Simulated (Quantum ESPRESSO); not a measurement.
**Collinear magnetic orders of CrB2 with Quantum ESPRESSO**

Wanted: the moments of CrB2 and the energy of each order that was tried.

Main program and level: Quantum ESPRESSO 7.5; PBEsol; plane waves with GBRV 1.5 PBEsol potentials, no spin-orbit coupling.

## (1) Starting point

It takes space group P6/mmm (No. 191, hexagonal). Conventional cell: a = 2.970 Å, b = 2.970 Å, c = 3.070 Å, α = 90.00°, β = 90.00°, γ = 120.00°. Cr has 12 B at 2.30 Å nearest. Nearest to B lie 3 B at 1.71 Å and 6 Cr at 2.30 Å. Farther neighbours are not listed.

As a file:

```cif
data_structure
_symmetry_space_group_name_H-M 'P 1'
_symmetry_Int_Tables_number 1
_cell_length_a 2.9700
_cell_length_b 2.9700
_cell_length_c 3.0700
_cell_angle_alpha 90.000
_cell_angle_beta 90.000
_cell_angle_gamma 120.000
_cell_volume 23.45
loop_
_atom_site_label
_atom_site_type_symbol
_atom_site_fract_x
_atom_site_fract_y
_atom_site_fract_z
_atom_site_occupancy
Cr1 Cr 0.00000 0.00000 0.00000 1
B2 B 0.33333 0.66667 0.50000 1
B3 B 0.66667 0.33333 0.50000 1
```

The cell comes from the Crystallography Open Database.

## (2) Run 1 (ferro +)

The signs are those of the starting moments on the seeded atoms, the atoms that are given a moment.

pw.in

```
&CONTROL
  calculation = 'scf'
  prefix = 'pwscf'
  outdir = './tmp'
  pseudo_dir = './pseudo'
  disk_io = 'nowf'
/
&SYSTEM
  ibrav = 0
  celldm(1) = 8
  nat = 3
  ntyp = 2
  ecutwfc = 40
  ecutrho = 280
  nbnd = 18
  occupations = 'smearing'
  smearing = 'fd'
  degauss = 0.00367493
  nspin = 2
  starting_magnetization(1) = 0.1786
  starting_magnetization(2) = 0
/
&ELECTRONS
  conv_thr = 6d-09
  electron_maxstep = 150
  mixing_beta = 0.3
/
ATOMIC_SPECIES
Cr     51.9961 cr_pbesol_v1.5.uspp.F.UPF
B      10.8100 b_pbesol_v1.4.uspp.F.UPF
CELL_PARAMETERS alat
   0.7015608237673    0.0000000000000    0.0000000000000
  -0.3507804118837    0.6075694956730    0.0000000000000
   0.0000000000000    0.0000000000000    0.7251824003251
ATOMIC_POSITIONS crystal
Cr      0.0000000000    0.0000000000    0.0000000000
B       0.3333333333    0.6666666667    0.5000000000
B       0.6666666667    0.3333333333    0.5000000000
K_POINTS automatic
14 14 12 0 0 0
```

The run is started by

```sh
> OMP_NUM_THREADS=1 mpirun -n 4 pw.x -nk 4 -in pw.in > pw.out
```

What it wrote:

```text
Program PWSCF v.7.5 starts

     Message from routine setup:
     using ibrav=0 with symmetry is DISCOURAGED, use correct ibrav instead

     K-points division:     npool     =       4
     Subspace diagonalization in iterative solution of the eigenvalue problem:

     G-vector sticks info
     --------------------
     sticks:   dense  smooth     PW     G-vecs:    dense   smooth      PW
     Sum         595     349    121                12505     5399    1021

     Using Slab Decomposition

     bravais-lattice index     =            0
     lattice parameter (alat)  =       8.0000  a.u.
     unit-cell volume          =     158.2627 (a.u.)^3
     number of atoms/cell      =            3
     number of atomic types    =            2
     number of electrons       =        20.00
     number of Kohn-Sham states=           18
     kinetic-energy cutoff     =      40.0000  Ry
     charge density cutoff     =     280.0000  Ry
     scf convergence threshold =      6.0E-09
     mixing beta               =       0.3000
     number of iterations used =            8  plain     mixing
     Exchange-correlation= SLA  PW   PSX  PSC
                           (   1   4  10   8   0   0   0)

     celldm(1)=   8.000000  celldm(2)=   0.000000  celldm(3)=   0.000000
     celldm(4)=   0.000000  celldm(5)=   0.000000  celldm(6)=   0.000000

     crystal axes: (cart. coord. in units of alat)
               a(1) = (   0.701561   0.000000   0.000000 )
               a(2) = (  -0.350780   0.607569   0.000000 )
               a(3) = (   0.000000   0.000000   0.725182 )

     reciprocal axes: (cart. coord. in units 2 pi/alat)
               b(1) = (  1.425393  0.822951 -0.000000 )
               b(2) = (  0.000000  1.645902  0.000000 )
               b(3) = (  0.000000 -0.000000  1.378963 )

     PseudoPot. # 1 for Cr read from file:
     cr_pbesol_v1.5.uspp.F.UPF
     Pseudo is Ultrasoft + core correction, Zval = 14.0
     Generated by new atomic code, or converted to UPF format
     Using radial grid of  857 points,  6 beta functions with:
                l(1) =   0
                l(2) =   0
                l(3) =   1
                l(4) =   1
                l(5) =   2
                l(6) =   2
     Q(r) pseudized with  8 coefficients,  rinner =    0.950   0.950   0.950
                                                       0.950   0.950

     PseudoPot. # 2 for B  read from file:
     b_pbesol_v1.4.uspp.F.UPF
     Pseudo is Ultrasoft + core correction, Zval =  3.0
     Generated by new atomic code, or converted to UPF format
     Using radial grid of  781 points,  4 beta functions with:
                l(1) =   0
                l(2) =   0
                l(3) =   1
                l(4) =   1
     Q(r) pseudized with  8 coefficients,  rinner =    1.100   1.100   1.100

     atomic species   valence    mass     pseudopotential
     Cr               14.00    51.99610     Cr( 1.00)
     B                 3.00    10.81000     B ( 1.00)

     Starting magnetic structure
     atomic species   magnetization
     Cr              0.179
     B               0.000

     24 Sym. Ops., with inversion, found

   Cartesian axes

     site n.     atom                  positions (alat units)
         1        Cr     tau(   1) = (   0.0000000   0.0000000   0.0000000  )
         2        B      tau(   2) = (  -0.0000000   0.4050463   0.3625912  )
         3        B      tau(   3) = (   0.3507804   0.2025232   0.3625912  )

     number of k points=   168  Fermi-Dirac smearing, width (Ry)=  0.0037

     Number of k-points >= 100: set verbosity='high' to print them.

     Dense  grid:    12505 G-vectors     FFT dimensions: (  30,  30,  32)

     Smooth grid:     5399 G-vectors     FFT dimensions: (  24,  24,  24)

     Check: negative core charge=   -0.000006
     Generating pointlists ...
     new r_m :   0.2242 (alat units)  1.7940 (a.u.) for type    1
     new r_m :   0.1671 (alat units)  1.3367 (a.u.) for type    2

     Initial potential from superposition of free atoms

     starting charge      18.9994, renormalised to      20.0000

     negative rho (up, down):  9.754E-04 6.746E-04
     Starting wfcs are   18 randomized atomic wfcs

     Self-consistent Calculation

     iteration #  1     ecut=    40.00 Ry     beta= 0.30
     Davidson diagonalization with overlap
     ethr =  1.00E-02,  avg # of iterations =  4.1

     negative rho (up, down):  1.122E-03 1.033E-03

     total energy              =    -187.06557884 Ry
     estimated scf accuracy    <       3.94720876 Ry

     total magnetization       =     0.66 Bohr mag/cell
     absolute magnetization    =     0.74 Bohr mag/cell

     iteration #  2     ecut=    40.00 Ry     beta= 0.30
     Davidson diagonalization with overlap
     ethr =  1.00E-02,  avg # of iterations =  2.3

     negative rho (up, down):  7.778E-04 1.005E-03

     total energy              =    -187.85791395 Ry
     estimated scf accuracy    <       2.00208704 Ry

     total magnetization       =     1.56 Bohr mag/cell
     absolute magnetization    =     1.87 Bohr mag/cell

     iteration #  3     ecut=    40.00 Ry     beta= 0.30
     Davidson diagonalization with overlap
     ethr =  1.00E-02,  avg # of iterations =  1.0

     negative rho (up, down):  5.317E-04 1.202E-03

     total energy              =    -188.17257761 Ry
     estimated scf accuracy    <       0.04849487 Ry

     total magnetization       =     1.50 Bohr mag/cell
     absolute magnetization    =     1.62 Bohr mag/cell

     [... further iterations left out ...]

     iteration # 11     ecut=    40.00 Ry     beta= 0.30
     Davidson diagonalization with overlap
     ethr =  7.86E-08,  avg # of iterations =  1.0

     negative rho (up, down):  2.486E-04 1.325E-03

     total energy              =    -188.18422648 Ry
     estimated scf accuracy    <       0.00000586 Ry

     total magnetization       =     1.21 Bohr mag/cell
     absolute magnetization    =     1.31 Bohr mag/cell

     iteration # 12     ecut=    40.00 Ry     beta= 0.30
     Davidson diagonalization with overlap
     ethr =  2.93E-08,  avg # of iterations =  2.0

     negative rho (up, down):  2.489E-04 1.324E-03

     total energy              =    -188.18424319 Ry
     estimated scf accuracy    <       0.00000004 Ry

     total magnetization       =     1.19 Bohr mag/cell
     absolute magnetization    =     1.28 Bohr mag/cell

     iteration # 13     ecut=    40.00 Ry     beta= 0.30
     Davidson diagonalization with overlap
     ethr =  2.09E-10,  avg # of iterations =  2.9

     negative rho (up, down):  2.476E-04 1.326E-03

     total energy              =    -188.18424323 Ry
     estimated scf accuracy    <       0.00000004 Ry

     total magnetization       =     1.18 Bohr mag/cell
     absolute magnetization    =     1.27 Bohr mag/cell

     iteration # 14     ecut=    40.00 Ry     beta= 0.30
     Davidson diagonalization with overlap
     ethr =  2.09E-10,  avg # of iterations =  2.0

     negative rho (up, down):  2.476E-04 1.326E-03

     Magnetic moment per site  (integrated on atomic sphere of radius R)
     atom   1 (R=0.224)  charge= 11.8133  magn=  1.1251
     atom   2 (R=0.167)  charge=  1.3267  magn= -0.0131
     atom   3 (R=0.167)  charge=  1.3267  magn= -0.0131

     End of self-consistent calculation

     Number of k-points >= 100: set verbosity='high' to print the bands.

     the Fermi energy is    16.4112 ev

!    total energy              =    -188.18424334 Ry
     estimated scf accuracy    <          1.1E-09 Ry
     smearing contrib. (-TS)   =      -0.00130448 Ry
     internal energy E=F+TS    =    -188.18293886 Ry

     The total energy is F=E-TS. E is the sum of the following terms:
     one-electron contribution =     -69.36336678 Ry
     hartree contribution      =      45.85876209 Ry
     xc contribution           =     -28.31235019 Ry
     ewald contribution        =    -136.36598398 Ry

     total magnetization       =     1.19 Bohr mag/cell
     absolute magnetization    =     1.28 Bohr mag/cell

     convergence has been achieved in  14 iterations

=------------------------------------------------------------------------------=
   JOB DONE.
=------------------------------------------------------------------------------=
```

Run time: 29 s. Hardware: 4 MPI ranks of Intel Xeon at 2.70GHz, shared host; peak memory 0.33 GiB; 1.9 min of CPU time.

Spin moment in the atom's sphere by atom:

```
atom  spin moment in the atom's sphere (μB)
 Cr1                                   1.13
  B2                                  -0.01
  B3                                  -0.01
```

Read from the output:

```
smearing term TS       : 0.01775 eV
magnetization          : 1.187 μB
absolute magnetization : 1.276 μB
final state            : ferromagnetic
```

## (3) Run 2 (antiferro q=(0,1/2,0) +−)

This order needs a doubled cell of 6 atoms. The wavevector q is in fractions of the reciprocal vectors of the crystal's primitive cell, as the cells of these inputs are built from it; moments change sign between cells as cos(2π q·R).

pw.in

```
&CONTROL
  calculation = 'scf'
  prefix = 'pwscf'
  outdir = './tmp'
  pseudo_dir = './pseudo'
  disk_io = 'nowf'
/
&SYSTEM
  ibrav = 0
  celldm(1) = 8
  nat = 6
  ntyp = 3
  ecutwfc = 40
  ecutrho = 280
  nbnd = 29
  occupations = 'smearing'
  smearing = 'fd'
  degauss = 0.00367493
  nspin = 2
  starting_magnetization(1) = 0.1786
  starting_magnetization(2) = -0.1786
  starting_magnetization(3) = 0
/
&ELECTRONS
  conv_thr = 1.2d-08
  electron_maxstep = 150
  mixing_beta = 0.3
/
ATOMIC_SPECIES
Cr1    51.9961 cr_pbesol_v1.5.uspp.F.UPF
Cr2    51.9961 cr_pbesol_v1.5.uspp.F.UPF
B      10.8100 b_pbesol_v1.4.uspp.F.UPF
CELL_PARAMETERS alat
   0.7015608237673    0.0000000000000    0.0000000000000
  -0.7015608237673    1.2151389913461    0.0000000000000
   0.0000000000000    0.0000000000000    0.7251824003251
ATOMIC_POSITIONS crystal
Cr1     0.0000000000    0.0000000000    0.0000000000
Cr2     0.0000000000    0.5000000000    0.0000000000
B       0.3333333333    0.3333333334    0.5000000000
B       0.3333333333    0.8333333333    0.5000000000
B       0.6666666667    0.1666666666    0.5000000000
B       0.6666666667    0.6666666666    0.5000000000
K_POINTS automatic
14 7 12 0 0 0
```

What it wrote:

```text
[banner, memory and clock lines left out]
Program PWSCF v.7.5 starts

     Message from routine setup:
     using ibrav=0 with symmetry is DISCOURAGED, use correct ibrav instead

     bravais-lattice index     =            0
     lattice parameter (alat)  =       8.0000  a.u.
     unit-cell volume          =     316.5254 (a.u.)^3
     number of atoms/cell      =            6
     number of atomic types    =            3
     number of electrons       =        40.00
     number of Kohn-Sham states=           29
     kinetic-energy cutoff     =      40.0000  Ry
     charge density cutoff     =     280.0000  Ry
     scf convergence threshold =      1.2E-08
     mixing beta               =       0.3000
     number of iterations used =            8  plain     mixing
     Exchange-correlation= SLA  PW   PSX  PSC
                           (   1   4  10   8   0   0   0)

     celldm(1)=   8.000000  celldm(2)=   0.000000  celldm(3)=   0.000000
     celldm(4)=   0.000000  celldm(5)=   0.000000  celldm(6)=   0.000000

     crystal axes: (cart. coord. in units of alat)
               a(1) = (   0.701561   0.000000   0.000000 )
               a(2) = (  -0.701561   1.215139   0.000000 )
               a(3) = (   0.000000   0.000000   0.725182 )

     reciprocal axes: (cart. coord. in units 2 pi/alat)
               b(1) = (  1.425393  0.822951 -0.000000 )
               b(2) = (  0.000000  0.822951  0.000000 )
               b(3) = (  0.000000 -0.000000  1.378963 )

     PseudoPot. # 1 for Cr read from file:
     cr_pbesol_v1.5.uspp.F.UPF
     Pseudo is Ultrasoft + core correction, Zval = 14.0

     PseudoPot. # 2 for Cr read from file:
     cr_pbesol_v1.5.uspp.F.UPF
     Pseudo is Ultrasoft + core correction, Zval = 14.0

     PseudoPot. # 3 for B  read from file:
     b_pbesol_v1.4.uspp.F.UPF
     Pseudo is Ultrasoft + core correction, Zval =  3.0

     atomic species   valence    mass     pseudopotential
     Cr1              14.00    51.99610     Cr( 1.00)
     Cr2              14.00    51.99610     Cr( 1.00)
     B                 3.00    10.81000     B ( 1.00)

     Starting magnetic structure
     atomic species   magnetization
     Cr1             0.179
     Cr2            -0.179
     B               0.000

      8 Sym. Ops., with inversion, found

   Cartesian axes

     site n.     atom                  positions (alat units)
         1        Cr1    tau(   1) = (   0.0000000   0.0000000   0.0000000  )
         2        Cr2    tau(   2) = (  -0.3507804   0.6075695   0.0000000  )
         3        B      tau(   3) = (  -0.0000000   0.4050463   0.3625912  )
         4        B      tau(   4) = (  -0.3507804   1.0126158   0.3625912  )
         5        B      tau(   5) = (   0.3507804   0.2025232   0.3625912  )
         6        B      tau(   6) = (   0.0000000   0.8100927   0.3625912  )

     number of k points=   224  Fermi-Dirac smearing, width (Ry)=  0.0037

     Number of k-points >= 100: set verbosity='high' to print them.

     Dense  grid:    25033 G-vectors     FFT dimensions: (  30,  60,  32)

     Smooth grid:    10819 G-vectors     FFT dimensions: (  24,  45,  24)

     Check: negative core charge=   -0.000006
     Generating pointlists ...
     new r_m :   0.2242 (alat units)  1.7940 (a.u.) for type    1
     new r_m :   0.2242 (alat units)  1.7940 (a.u.) for type    2
     new r_m :   0.1671 (alat units)  1.3367 (a.u.) for type    3

     Initial potential from superposition of free atoms

     starting charge      37.9988, renormalised to      40.0000

     negative rho (up, down):  1.650E-03 1.650E-03
     Starting wfcs are   36 randomized atomic wfcs

     Self-consistent Calculation

     iteration #  1     ecut=    40.00 Ry     beta= 0.30
     Davidson diagonalization with overlap
     ethr =  1.00E-02,  avg # of iterations =  3.2

     negative rho (up, down):  2.153E-03 2.154E-03

     total energy              =    -374.16451641 Ry
     estimated scf accuracy    <       7.81271362 Ry

     total magnetization       =     0.00 Bohr mag/cell
     absolute magnetization    =     1.61 Bohr mag/cell

     iteration #  2     ecut=    40.00 Ry     beta= 0.30
     Davidson diagonalization with overlap
     ethr =  1.00E-02,  avg # of iterations =  3.6

     negative rho (up, down):  1.783E-03 1.783E-03

     total energy              =    -375.74191539 Ry
     estimated scf accuracy    <       3.80664549 Ry

     total magnetization       =     0.00 Bohr mag/cell
     absolute magnetization    =     3.60 Bohr mag/cell

     [... further iterations left out ...]

     iteration # 14     ecut=    40.00 Ry     beta= 0.30
     Davidson diagonalization with overlap
     ethr =  6.23E-10,  avg # of iterations =  2.5

     negative rho (up, down):  1.573E-03 1.573E-03

     total energy              =    -376.37410222 Ry
     estimated scf accuracy    <       0.00000002 Ry

     total magnetization       =     0.00 Bohr mag/cell
     absolute magnetization    =     2.81 Bohr mag/cell

     iteration # 15     ecut=    40.00 Ry     beta= 0.30
     Davidson diagonalization with overlap
     ethr =  4.71E-11,  avg # of iterations =  2.7

     negative rho (up, down):  1.573E-03 1.573E-03

     Magnetic moment per site  (integrated on atomic sphere of radius R)
     atom   1 (R=0.224)  charge= 11.8131  magn=  1.2107
     atom   2 (R=0.224)  charge= 11.8130  magn= -1.2106
     atom   3 (R=0.167)  charge=  1.3274  magn=  0.0076
     atom   4 (R=0.167)  charge=  1.3274  magn= -0.0076
     atom   5 (R=0.167)  charge=  1.3274  magn= -0.0076
     atom   6 (R=0.167)  charge=  1.3274  magn=  0.0076

     End of self-consistent calculation

     Number of k-points >= 100: set verbosity='high' to print the bands.

     the Fermi energy is    16.4595 ev

!    total energy              =    -376.37410224 Ry
     estimated scf accuracy    <          5.0E-09 Ry
     smearing contrib. (-TS)   =      -0.00195811 Ry
     internal energy E=F+TS    =    -376.37214413 Ry

     The total energy is F=E-TS. E is the sum of the following terms:
     one-electron contribution =    -138.72072681 Ry
     hartree contribution      =      91.71967563 Ry
     xc contribution           =     -56.63912499 Ry
     ewald contribution        =    -272.73196797 Ry

     total magnetization       =     0.00 Bohr mag/cell
     absolute magnetization    =     2.81 Bohr mag/cell

     convergence has been achieved in  15 iterations
```

Elapsed: 2 min, on 4 MPI ranks; peak memory 0.62 GiB; 7.9 min of CPU time.

Spin moment in the atom's sphere by atom:

```
atom  spin moment in the atom's sphere (μB)
 Cr1                                   1.21
 Cr2                                  -1.21
  B3                                   0.01
  B4                                  -0.01
  B5                                  -0.01
  B6                                   0.01
```

This step gave:

```
smearing term TS       : 0.02664 eV
magnetization          : 0 μB
absolute magnetization : 2.806 μB
final state            : antiferromagnetic
```

[end of part 1 of 2]

[Logs and program files are shortened in this print: banners, set-up blocks, solver, clock and traceback lines can be left out without a mark of their own.]

[Logs are printed without paths, hosts, clocks, repeated set-up lines and the standing remarks that a program may print on its own settings, such as how far it seeks lower states.]

[Hosts, paths, dates, database ids (printed as entryN), source tags and the programs' standing remarks are cut or masked in the printed files.]

[Where a cell is said to come from a database of computed structures, the database is the Materials Project.]
